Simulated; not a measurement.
# Changed inputs in constrained RPA: VS2 (1T sheet), part 2 of 2

Wanted: the sensitivity and cost of U and J for VS2 (1T sheet).

Constrained RPA on LDA, plane waves, PAW.

So far. Step 4 (Changed: accuracy low): On the V t2g shell, screening brings the on-site interaction from 17.3 eV down to U = 5.02 eV. Step 5 (Changed: smooth pair densities): On the V t2g shell, screening brings the on-site interaction from 17.3 eV down to U = 5.08 eV.

### Step 7. Changed: strain +1.5%

The cell differs from the one that the last finished run ended in (a 3.098 → 3.145 Å, b 3.098 → 3.145 Å).

input.yaml reads:

```yaml
crystal:
  lattice:
    - [0.0, 2.2235473354, 2.2235473354]
    - [2.2235473354, -2.2235473354, 0.0]
    - [16.96351674, 16.96351674, -16.96351674]
  atoms:
    - { symbol: V, position: [0.0, 0.0, 0.3197713847] }
    - { symbol: S, position: [0.3333333333, 0.6666666667, 0.3693915421] }
    - { symbol: S, position: [0.6666666667, 0.3333333333, 0.2701512273] }
  periodic: [true, true, false]
kpoints:
  mp_grid: { grid: [12, 12, 1] }
hamiltonian:
  xc: lda
scf:
  occupations: { method: gaussian, width: 0.08 }
  n_extra_bands: 19
  max_iter: 150
  lower_state_search: "off"
output:
  crpa:
    kmesh: [6, 6, 1]
    target_bands: [v7, c2]
    projections:
      - { species: V, l: d, shell: 3, orbitals: [dxz, dyz, dxy] }
      - { species: S, l: p, shell: 3 }
  local_orbitals:
    kmesh: [12, 12, 1]
    orbitals:
      - { species: V, l: d, shell: 3, orbitals: [dxz, dyz, dxy] }
      - { species: S, l: p, shell: 3 }
    window: { bands: [v7, c2] }
    seedname: lo
```

On the command line:

```sh
$ dft run input.yaml --threads 8 --pin off --max-ram 14745MiB --backend cpu --events-out ev --progress --plain --runs-dir out
```

Numbers of over 12 decimals in the logs are rounded to 6 here.

What it wrote:

```text
[...]
Crystal: 3 atoms, lattice volume = 251.611 Å³
Basis set: ecut = 420 eV, 4851 PW (Γ)
Bands: 32, of which v1, the nominal top of the filled ones, is band 13 counted from 1 (12 counted from 0)
Symmetry: 12 space group operations
[...]
k-points: 19 of 144
[...]
screened: U = 4.5663 eV, U' = 3.6644 eV, J = 0.3627 eV
      screened, to within: U = 8.4e-3 eV, U' = 8.4e-3 eV, J = 7.4e-4 eV
      bare: V = 11.7638 eV, V' = 10.2041 eV, J = 0.5796 eV
    Site 2, 3P, 3 of 3 p orbitals (Wannier functions 7, 8, 9; wannier90's mr 1, 2, 3):
      screened: U = 4.5663 eV, U' = 3.6644 eV, J = 0.3627 eV
      screened, to within: U = 8.4e-3 eV, U' = 8.4e-3 eV, J = 7.4e-4 eV
      bare: V = 11.7638 eV, V' = 10.2041 eV, J = 0.5796 eV
[...]
[key lines of the parts left out:]
SCF converged after 7 iterations
Free energy (F): -4602.238932 eV
Fermi energy:    -5.727759 eV
```

It took 86 s on 8 threads of Arm Neoverse V2, shared host; peak memory 2.4 GiB; 11 min of CPU time.

Numbers from this step:

```yaml
u: 5.032 eV
u_prime_inter_orbital: 4.037 eV
j: 0.4901 eV
bare_v: 17.40 eV
bare_j: 0.6274 eV
stated_bound_on_u: 0.01808 eV
u_over_bare_v: 0.2893
electrons_in_the_window: 13.00
head_of_the_constrained_inverse_dielectric_matrix: 0.6698
least_eigenvalue_of_the_projection_s_overlap: 0.3674
target_functions: 9
bands_in_the_sums: 30
r_m_s_miss_of_the_model_bands: 0.001212 eV
width_of_the_target_bands: 7.853 eV
weight_of_the_projected_orbitals_in_the_window: 0.9560
```

On the V t2g shell, screening brings the on-site interaction from 17.4 eV down to U = 5.03 eV.

### Step 8. Changed: PBEsol

This step: constrained RPA on PBEsol, plane waves, PAW.

input.yaml, the sections that differ from step 7:

```yaml
crystal:
  lattice:
    - [0.0, 2.19068703, 2.19068703]
    - [2.19068703, -2.19068703, 0.0]
    - [16.96351674, 16.96351674, -16.96351674]
  atoms:
    - { symbol: V, position: [0.0, 0.0, 0.3197713847] }
    - { symbol: S, position: [0.3333333333, 0.6666666667, 0.3693915421] }
    - { symbol: S, position: [0.6666666667, 0.3333333333, 0.2701512273] }
  periodic: [true, true, false]
hamiltonian:
  xc: pbesol
output:
  crpa:
    kmesh: [6, 6, 1]
    target_bands: [v7, c2]
    projections:
      - { species: V, l: d, shell: 3, orbitals: [dxz, dyz, dxy] }
      - { species: S, l: p, shell: 3 }
# kpoints, scf: as in step 7
```

What it wrote:

```text
[...]
Crystal: 3 atoms, lattice volume = 244.229 Å³
Basis set: ecut = 420 eV, 4755 PW (Γ)
Bands: 32, of which v1, the nominal top of the filled ones, is band 13 counted from 1 (12 counted from 0)
Symmetry: 12 space group operations
[...]
k-points: 19 of 144
[...]
screened: U = 4.6115 eV, U' = 3.7082 eV, J = 0.3667 eV
      screened, to within: U = 8.7e-3 eV, U' = 8.7e-3 eV, J = 7.5e-4 eV
      bare: V = 11.7960 eV, V' = 10.2397 eV, J = 0.5857 eV
    Site 2, 3P, 3 of 3 p orbitals (Wannier functions 7, 8, 9; wannier90's mr 1, 2, 3):
      screened: U = 4.6115 eV, U' = 3.7082 eV, J = 0.3667 eV
      screened, to within: U = 8.7e-3 eV, U' = 8.7e-3 eV, J = 7.5e-4 eV
      bare: V = 11.7960 eV, V' = 10.2397 eV, J = 0.5857 eV
[...]
[key lines of the parts left out:]
SCF converged after 7 iterations
Free energy (F): -4657.850262 eV
Fermi energy:    -5.484848 eV
```

Run time: 79 s. Hardware: 8 threads; peak memory 2.3 GiB; 9.8 min of CPU time.

Numbers from this step:

```yaml
u: 5.063 eV
u_prime_inter_orbital: 4.076 eV
j: 0.4852 eV
bare_v: 17.28 eV
bare_j: 0.6213 eV
stated_bound_on_u: 0.01788 eV
u_over_bare_v: 0.2931
electrons_in_the_window: 13
head_of_the_constrained_inverse_dielectric_matrix: 0.6712
least_eigenvalue_of_the_projection_s_overlap: 0.3604
target_functions: 9
bands_in_the_sums: 30
width_of_the_target_bands: 8.264 eV
weight_of_the_projected_orbitals_in_the_window: 0.9547
```

On the V t2g shell, screening brings the on-site interaction from 17.3 eV down to U = 5.06 eV.

### Step 9. Side by side

Times are wall times on 8 threads of Arm Neoverse V2, shared host, good to a factor of about two.

```
                  run  bare V (eV)  U (eV)  J (eV)  bound on U (eV)  width (eV)     time
        target window        17.30   5.047   0.486           0.0180        8.19     80 s
           9×9×1 mesh        17.31   5.070   0.487           0.0182        8.19  5.4 min
         accuracy low        17.30   5.024   0.485           0.1040        8.19     68 s
smooth pair densities        17.30   5.076   0.501           0.0107        8.19     93 s
         strain +1.5%        17.40   5.032   0.490           0.0181        7.85     86 s
               PBEsol        17.28   5.063   0.485           0.0179        8.26     79 s
```

### Step 10. Summary of results

```yaml
target_window: U 5.05 eV, J 0.49 eV
9x9x1_mesh: U 5.07 eV, J 0.49 eV
accuracy_low: U 5.02 eV, J 0.48 eV
smooth_pair_densities: U 5.08 eV, J 0.50 eV
strain_plus_1p5: U 5.03 eV, J 0.49 eV
pbesol: U 5.06 eV, J 0.49 eV
```

What this shows: 9×9×1 mesh moves U by +0.02 eV (within the solver's bounds, for the mean over orbitals) at 4.1 times the time. Accuracy low moves U by −0.02 eV (within the solver's bounds, for the mean over orbitals). Smooth pair densities moves U by +0.03 eV. Strain +1.5% moves U by −0.01 eV (within the solver's bounds, for the mean over orbitals). PBEsol moves U by +0.02 eV (within the solver's bounds, for the mean over orbitals). The printed bound covers the solver alone, not the mesh. The parent state is non-magnetic and the interaction static (zero frequency); U depends on the window and the orbitals, so it belongs to this model alone. A window that holds the anion p bands defines a model with explicit ligands; its U belongs to that model and is not the U of DFT+U.

[Paths, hosts, dates, memory and timing lines, banners, echoed tables and standing remarks are left out of the program output.]

[Logs are printed without paths, hosts, clocks, repeated set-up lines and the standing remarks that a program may print on its own settings, such as how far it seeks lower states.]

[Runs of the session that timed out or met a known fault of the program may be left out.]

[Hosts, paths, dates, database ids (printed as entryN), source tags and the programs' standing remarks are cut or masked in the printed files.]
